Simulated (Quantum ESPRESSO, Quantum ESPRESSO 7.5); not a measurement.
## AlP/GaP(110) interfaces, stepped through the in-plane cubic lattice constant

Aim: how the results for AlP/GaP(110) interfaces change with the in-plane cubic lattice constant.

Program: Quantum ESPRESSO 7.5. Level of theory: plane-wave DFT, PBE, GBRV ultrasoft pseudopotentials. Results are calculated unless marked as measured.

The structure was built from a prototype and need not be the compound's stable phase.

## (1) The structure

The structure is orthorhombic, space group Imm2 (No. 44). The conventional cell has a = 3.840 Å, b = 3.938 Å, c = 5.430 Å, α = 90.00°, β = 90.00°, γ = 90.00°. Al has 4 P at 2.35 to 2.39 Å nearest. Nearest to P lie 4 Al at 2.35 to 2.39 Å. Farther neighbours are not listed.

Set-up: Each bulk cell keeps the common in-plane lattice and relaxes along the normal and in its atoms; the superlattice is stacked from these relaxed cells and held, so that both halves are the crystals whose edges are computed. Edges are hung on the mean electrostatic potential over one period in the middle of each half. Fermi-Dirac smearing of 0.002 Ry; edges are taken by band count, which loses its meaning where this level closes a crystal's gap.

Members 5.464, 5.481, 5.499 and 5.516 took the same steps and show in the table alone.

## (2) Variable-cell relaxation, 5.43 Å

What the set-up leaves free in this member is relaxed.

The input, m0.first.relax.in:

```
&control
  prefix = 'm0.first.relax'
  outdir = './out'
  pseudo_dir = './pseudo'
  nstep = 70
  forc_conv_thr = 0.0004
  calculation = 'vc-relax'
/
&system
  ibrav = 0
  nat = 4
  ntyp = 2
  ecutwfc = 48
  ecutrho = 240
  occupations = 'smearing'
  smearing = 'fd'
  degauss = 0.002
/
&electrons
  conv_thr = 1e-09
  mixing_beta = 0.4
  electron_maxstep = 120
/
&ions
/
&cell
  cell_dofree = 'z'
  press_conv_thr = 0.4
/
ATOMIC_SPECIES
  Al  26.9815  al_pbe_v1.uspp.F.UPF
  P   30.9738  p_pbe_v1.5.uspp.F.UPF
CELL_PARAMETERS angstrom
  5.43000000000000 0.00000000000000 0.00000000000000
  0.00000000000000 3.83958982184295 0.00000000000000
  0.00000000000000 0.00000000000000 3.93788332128213
ATOMIC_POSITIONS crystal
  Al  0.000000000000 0.000000000000 0.000000000000
  P   0.250000000000 0.500000000000 0.000000000000
  Al  0.500000000000 0.500000000000 0.500000000000
  P   0.750000000000 0.000000000000 0.500000000000
K_POINTS automatic
  3 4 4 0 0 0
```

Command:

```console
OMP_NUM_THREADS=1 mpirun -n 4 pw.x -nk 2 -in m0.first.relax.in > m0.first.relax.out
```

The log of the run:

```text
Program PWSCF v.7.5 starts
[citation notice left out]

     Parallel version (MPI & OpenMP), running on       4 processor cores
     Number of MPI processes:                 4
     Threads/MPI process:                     1

     MPI processes distributed on     1 nodes
[...]
Current dimensions of program PWSCF are:
     Max number of different atomic species (ntypx) = 10
     Max number of k-points (npk) =  40000
     Max angular momentum in pseudopotentials (lmaxx) =  4
     Found identity + ( -0.5000 -0.5000 -0.5000) symmetry
     This is a supercell, fractional translations are disabled
     Message from routine setup:
     using ibrav=0 with symmetry is DISCOURAGED, use correct ibrav instead

     K-points division:     npool     =       2
     R & G space division:  proc/nbgrp/npool/nimage =       2
     Subspace diagonalization in iterative solution of the eigenvalue problem:
     a serial algorithm will be used

     Parallelization info
     --------------------
     sticks:   dense  smooth     PW     G-vecs:    dense   smooth      PW
     Min         704     562    168                17372    12422    2022
     Max         705     563    169                17373    12423    2023
     Sum        1409    1125    337                34745    24845    4045

     Using Slab Decomposition

     bravais-lattice index     =            0
     lattice parameter (alat)  =      10.2612  a.u.
     unit-cell volume          =     554.0438 (a.u.)^3
     number of atoms/cell      =            4
     number of atomic types    =            2
     number of electrons       =        16.00
     number of Kohn-Sham states=           12
     kinetic-energy cutoff     =      48.0000  Ry
     charge density cutoff     =     240.0000  Ry
     scf convergence threshold =      1.0E-09
     mixing beta               =       0.4000
     number of iterations used =            8  plain     mixing
     energy convergence thresh.=      1.0E-04
     force convergence thresh. =      4.0E-04
     press convergence thresh. =      4.0E-01
     Exchange-correlation=  SLA  PW   PBX  PBC
                           (   1   4   3   4   0   0   0)
     nstep                     =           70

     celldm(1)=  10.261213  celldm(2)=   0.000000  celldm(3)=   0.000000
     celldm(4)=   0.000000  celldm(5)=   0.000000  celldm(6)=   0.000000

     crystal axes: (cart. coord. in units of alat)
               a(1) = (   1.000000   0.000000   0.000000 )
               a(2) = (   0.000000   0.707107   0.000000 )
               a(3) = (   0.000000   0.000000   0.725209 )

     reciprocal axes: (cart. coord. in units 2 pi/alat)
               b(1) = (  1.000000  0.000000  0.000000 )
               b(2) = (  0.000000  1.414214  0.000000 )
               b(3) = (  0.000000  0.000000  1.378913 )

     PseudoPot. # 1 for Al read from file:
     ./pseudo/al_pbe_v1.uspp.F.UPF
     Pseudo is Ultrasoft + core correction, Zval =  3.0
     Generated by new atomic code, or converted to UPF format
     Using radial grid of  893 points,  3 beta functions with:
                l(1) =   0
                l(2) =   1
                l(3) =   2
     Q(r) pseudized with  8 coefficients,  rinner =    0.900   0.900   0.900
                                                       0.900   0.900

     PseudoPot. # 2 for P  read from file:
     ./pseudo/p_pbe_v1.5.uspp.F.UPF
     Pseudo is Ultrasoft + core correction, Zval =  5.0
     Generated by new atomic code, or converted to UPF format
     Using radial grid of  903 points,  6 beta functions with:
                l(1) =   0
                l(2) =   0
                l(3) =   1
                l(4) =   1
                l(5) =   2
                l(6) =   2
     Q(r) pseudized with  8 coefficients,  rinner =    1.300   1.300   1.300
                                                       1.300   1.300

     atomic species   valence    mass     pseudopotential
     Al                3.00    26.98150     Al( 1.00)
     P                 5.00    30.97380     P ( 1.00)

      4 Sym. Ops. (no inversion) found

   Cartesian axes

     site n.     atom                  positions (alat units)
         1        Al     tau(   1) = (   0.0000000   0.0000000   0.0000000  )
         2        P      tau(   2) = (   0.2500000   0.3535534   0.0000000  )
         3        Al     tau(   3) = (   0.5000000   0.3535534   0.3626044  )
         4        P      tau(   4) = (   0.7500000   0.0000000   0.3626044  )

     number of k points=    18  Fermi-Dirac smearing, width (Ry)=  0.0020
                       cart. coord. in units 2pi/alat
        k(    1) = (   0.0000000   0.0000000   0.0000000), wk =   0.0416667
        k(    2) = (   0.0000000   0.0000000   0.3447283), wk =   0.0833333
        k(    3) = (   0.0000000   0.0000000  -0.6894567), wk =   0.0416667
        k(    4) = (   0.0000000   0.3535534   0.0000000), wk =   0.0833333
        k(    5) = (   0.0000000   0.3535534   0.3447283), wk =   0.1666667
        k(    6) = (   0.0000000   0.3535534  -0.6894567), wk =   0.0833333
        k(    7) = (   0.0000000  -0.7071068   0.0000000), wk =   0.0416667
        k(    8) = (   0.0000000  -0.7071068   0.3447283), wk =   0.0833333
        k(    9) = (   0.0000000  -0.7071068  -0.6894567), wk =   0.0416667
        k(   10) = (   0.3333333   0.0000000   0.0000000), wk =   0.0833333
[...]
k(   18) = (   0.3333333  -0.7071068  -0.6894567), wk =   0.0833333

     Dense  grid:    34745 G-vectors     FFT dimensions: (  54,  36,  40)

     Smooth grid:    24845 G-vectors     FFT dimensions: (  45,  36,  36)

     Estimated max dynamical RAM per process >      46.20 MB

     Estimated total dynamical RAM >     176.30 MB

     Initial potential from superposition of free atoms

     starting charge      15.9947, renormalised to      16.0000
     Starting wfcs are   16 randomized atomic wfcs

     total cpu time spent up to now is        0.5 secs

     per-process dynamical memory:    23.3 Mb

     Self-consistent Calculation

     iteration #  1     ecut=    48.00 Ry     beta= 0.40
     Davidson diagonalization with overlap
     ethr =  1.00E-02,  avg # of iterations =  3.4

     total cpu time spent up to now is        0.8 secs

     total energy              =     -44.61262866 Ry
     estimated scf accuracy    <       0.18708746 Ry

     iteration #  2     ecut=    48.00 Ry     beta= 0.40
[...]
total energy              =     -44.62719868 Ry
     estimated scf accuracy    <       0.02786410 Ry

[...]
total cpu time spent up to now is        6.3 secs

     per-process dynamical memory:    53.2 Mb

     Self-consistent Calculation

     iteration #  1     ecut=    48.00 Ry     beta= 0.40
     Davidson diagonalization with overlap
     ethr =  1.00E-06,  avg # of iterations =  4.3

     Threshold (ethr) on eigenvalues was too large:
     Diagonalizing with lowered threshold

     Davidson diagonalization with overlap
     ethr =  5.17E-08,  avg # of iterations =  4.6

     total cpu time spent up to now is        6.9 secs

     total energy              =     -44.62997178 Ry
     estimated scf accuracy    <       0.00001265 Ry

[...]
iteration #  7     ecut=    48.00 Ry     beta= 0.40
[...]
End of self-consistent calculation

[...]
the Fermi energy is     5.7649 ev

!    total energy              =     -44.62997292 Ry
     estimated scf accuracy    <          4.1E-12 Ry
     smearing contrib. (-TS)   =      -0.00000000 Ry
     internal energy E=F+TS    =     -44.62997292 Ry

     The total energy is F=E-TS. E is the sum of the following terms:
     one-electron contribution =       6.92032727 Ry
     hartree contribution      =       3.74095612 Ry
     xc contribution           =     -20.48833556 Ry
     ewald contribution        =     -34.80292076 Ry

     convergence has been achieved in   7 iterations

     Forces acting on atoms (cartesian axes, Ry/au):

     atom    1 type  1   force =    -0.00052706    0.00000000    0.00000000
     atom    2 type  2   force =     0.00052725    0.00000000    0.00000000
     atom    3 type  1   force =    -0.00052703    0.00000000    0.00000000
     atom    4 type  2   force =     0.00052683    0.00000000    0.00000000

     Total force =     0.001054     Total SCF correction =     0.000001

     Computing stress (Cartesian axis) and pressure

          total   stress  (Ry/bohr**3)                   (kbar)     P=       16.74
   0.00011049   0.00000000   0.00000000           16.25        0.00        0.00
   0.00000000   0.00021766   0.00000000            0.00       32.02        0.00
   0.00000000   0.00000000   0.00001314            0.00        0.00        1.93

     Energy error            =      8.9E-05 Ry
     Gradient error          =      5.3E-04 Ry/Bohr
     Cell gradient error     =      1.9E+00 kbar

     number of scf cycles    =   3
     number of bfgs steps    =   2

     enthalpy           old  =     -44.6298842185 Ry
     enthalpy           new  =     -44.6299729194 Ry

     CASE: enthalpy          _new < enthalpy          _old

     new trust radius        =       0.0014016644 bohr
     new conv_thr            =            1.0E-11 Ry

     new unit-cell volume =    553.09011 a.u.^3 (    81.95950 Ang^3 )
     density =      2.34840 g/cm^3

CELL_PARAMETERS (angstrom)
   5.430000000   0.000000000   0.000000000
   0.000000000   3.839589822   0.000000000
   0.000000000   0.000000000   3.931104890

ATOMIC_POSITIONS (crystal)
Al              -0.0017617036        0.0000000000        0.0000000000
P                0.2517616543        0.5000000000        0.0000000000
Al               0.4982382987        0.5000000000        0.5000000000
P                0.7517617505        0.0000000000        0.5000000000

[...]
NEW-OLD atomic charge density approx. for the potential
     New effective cutoffs (rho, wfc):  240.78   48.14

     total cpu time spent up to now is        9.1 secs

     per-process dynamical memory:    53.8 Mb

[...]
!    total energy              =     -44.62997652 Ry
[...]
Total force =     0.000311     Total SCF correction =     0.000002
[...]
number of bfgs steps    =   3
[...]
new trust radius        =       0.0021021833 bohr
[...]
!    total energy              =     -44.62997916 Ry
[...]
Total force =     0.000014     Total SCF correction =     0.000000
[...]
number of bfgs steps    =   4
[...]
new trust radius        =       0.0031402024 bohr
[...]
!    total energy              =     -44.62998066 Ry
[...]
Total force =     0.000129     Total SCF correction =     0.000000
[...]
Self-consistent Calculation

     iteration #  1     ecut=    48.00 Ry     beta= 0.40
     Davidson diagonalization with overlap
     c_bands:  1 eigenvalues not converged
     c_bands:  2 eigenvalues not converged
     c_bands:  2 eigenvalues not converged
     c_bands:  1 eigenvalues not converged
     c_bands:  2 eigenvalues not converged
     ethr =  1.00E-06,  avg # of iterations = 18.6

     total cpu time spent up to now is       17.3 secs

     total energy              =     -44.61578960 Ry
     estimated scf accuracy    <       0.19160812 Ry

[...]
iteration # 13     ecut=    48.00 Ry     beta= 0.40
[...]
End of self-consistent calculation

          k = 0.0000 0.0000 0.0000 (  3083 PWs)   bands (ev):

    -6.5353  -4.1808  -0.3009   2.6421   2.9352   4.8347   4.9833   5.0326
     6.4617   7.3701   8.1124   9.3295

          k = 0.0000 0.0000 0.3449 (  3088 PWs)   bands (ev):

    -6.1043  -4.2526  -0.0592   1.5028   2.7116   3.2902   3.9344   4.8608
     7.4717   9.2664   9.6971   9.7097

          k = 0.0000 0.0000-0.6899 (  3108 PWs)   bands (ev):

    -5.0350  -5.0350   0.6139   0.6139   2.1440   2.1440   4.1514   4.1514
     8.7523   8.7523  11.1589  11.1590

          k = 0.0000 0.3536 0.0000 (  3096 PWs)   bands (ev):

    -6.0770  -4.1984  -0.0234   1.5861   2.8192   3.0259   4.0114   4.6836
     7.1740   8.9194   9.6505   9.7739

          k = 0.0000 0.3536 0.3449 (  3106 PWs)   bands (ev):

    -5.6631  -4.1547   0.0316   1.7942   2.0340   2.1440   3.6704   3.6907
     7.8116   9.0106   9.2149  10.7119

          k = 0.0000 0.3536-0.6899 (  3120 PWs)   bands (ev):

    -4.6874  -4.6874   0.3492   0.3492   2.4734   2.4734   2.9692   2.9692
     7.9958   7.9958   8.9119   8.9119

[...]
the Fermi energy is     5.7316 ev

!    total energy              =     -44.62998066 Ry
     estimated scf accuracy    <          8.0E-12 Ry
     smearing contrib. (-TS)   =      -0.00000000 Ry
     internal energy E=F+TS    =     -44.62998066 Ry

     The total energy is F=E-TS. E is the sum of the following terms:
     one-electron contribution =       6.89757120 Ry
     hartree contribution      =       3.74457537 Ry
     xc contribution           =     -20.48512096 Ry
     ewald contribution        =     -34.78700628 Ry

     convergence has been achieved in  13 iterations

     Forces acting on atoms (cartesian axes, Ry/au):

     atom    1 type  1   force =     0.00006435    0.00000000    0.00000000
     atom    2 type  2   force =    -0.00006436    0.00000000    0.00000000
     atom    3 type  1   force =     0.00006433    0.00000000    0.00000000
     atom    4 type  2   force =    -0.00006432    0.00000000    0.00000000

     Total force =     0.000129     Total SCF correction =     0.000000

     Computing stress (Cartesian axis) and pressure

          total   stress  (Ry/bohr**3)                   (kbar)     P=       15.43
   0.00010347   0.00000000   0.00000000           15.22        0.00        0.00
   0.00000000   0.00021033   0.00000000            0.00       30.94        0.00
   0.00000000   0.00000000   0.00000078            0.00        0.00        0.11

[...]
=------------------------------------------------------------------------------=
   JOB DONE.
=------------------------------------------------------------------------------=
```

It took 22 s on 4 MPI ranks of Arm Neoverse V2, shared host; peak memory 0.34 GiB; 87 s of CPU time.

Relaxation path:

| step | energy less that of the first step (eV) | largest force (eV/Å) | volume (Å³) |
| --- | --- | --- | --- |
| 1 | 0.0000 | 0.2076 | 82.10 |
| 2 | -0.0030 | 0.1137 | 82.00 |
| 3 | -0.0042 | 0.0136 | 81.94 |
| 4 | -0.0043 | 0.0040 | 81.96 |
| 5 | -0.0043 | 0.0002 | 82.00 |
| 6 | -0.0043 | 0.0017 | 82.05 |
| 7 | -0.0043 | 0.0017 | 82.05 |

| cell as run | before | after | change |
| --- | --- | --- | --- |
| a (Å) | 5.430 | 5.430 | +0.0 % |
| b (Å) | 3.840 | 3.840 | +0.0 % |
| c (Å) | 3.938 | 3.935 | -0.1 % |
| volume (Å³/atom) | 20.53 | 20.51 | -0.1 % |

The atoms that moved most (Å, as changes of fractional coordinates times the final cell):

| atom | dx | dy | dz | length |
| --- | --- | --- | --- | --- |
| P2 | 0.010 | 0.000 | 0.000 | 0.010 |
| Al1 | -0.010 | 0.000 | 0.000 | 0.010 |
| Al3 | -0.010 | 0.000 | 0.000 | 0.010 |
| P4 | 0.010 | 0.000 | 0.000 | 0.010 |

Final coordinates:

```xyz
4
Lattice="5.4300 0.0000 0.0000 0.0000 3.8396 0.0000 0.0000 0.0000 3.9355" Properties=species:S:1:pos:R:3 pbc="T T T"
Al   -0.0103    0.0000    0.0000
P     1.3678    1.9198    0.0000
Al    2.7047    1.9198    1.9677
P     4.0828    0.0000    1.9677
```

 The last row is no step: it is a fresh SCF in the final cell with a new plane-wave basis, +0 meV from the row before.

Numbers from this step:

```
free energy  : -607.2218 eV
Fermi energy : 5.732 eV
```

(Part 1 of 10 ends here.)

[Logs are printed without paths, hosts, clocks, repeated set-up lines and the standing remarks that a program may print on its own settings, such as how far it seeks lower states.]

[Hosts, paths, dates, database ids (printed as entryN), source tags and the programs' standing remarks are cut or masked in the printed files.]

[Maps of the electrostatic potential energy from the unnamed code leave out the sawtooth potential of an applied field or a dipole correction, so their vacuum need not be flat; planar profiles and work functions include it.]
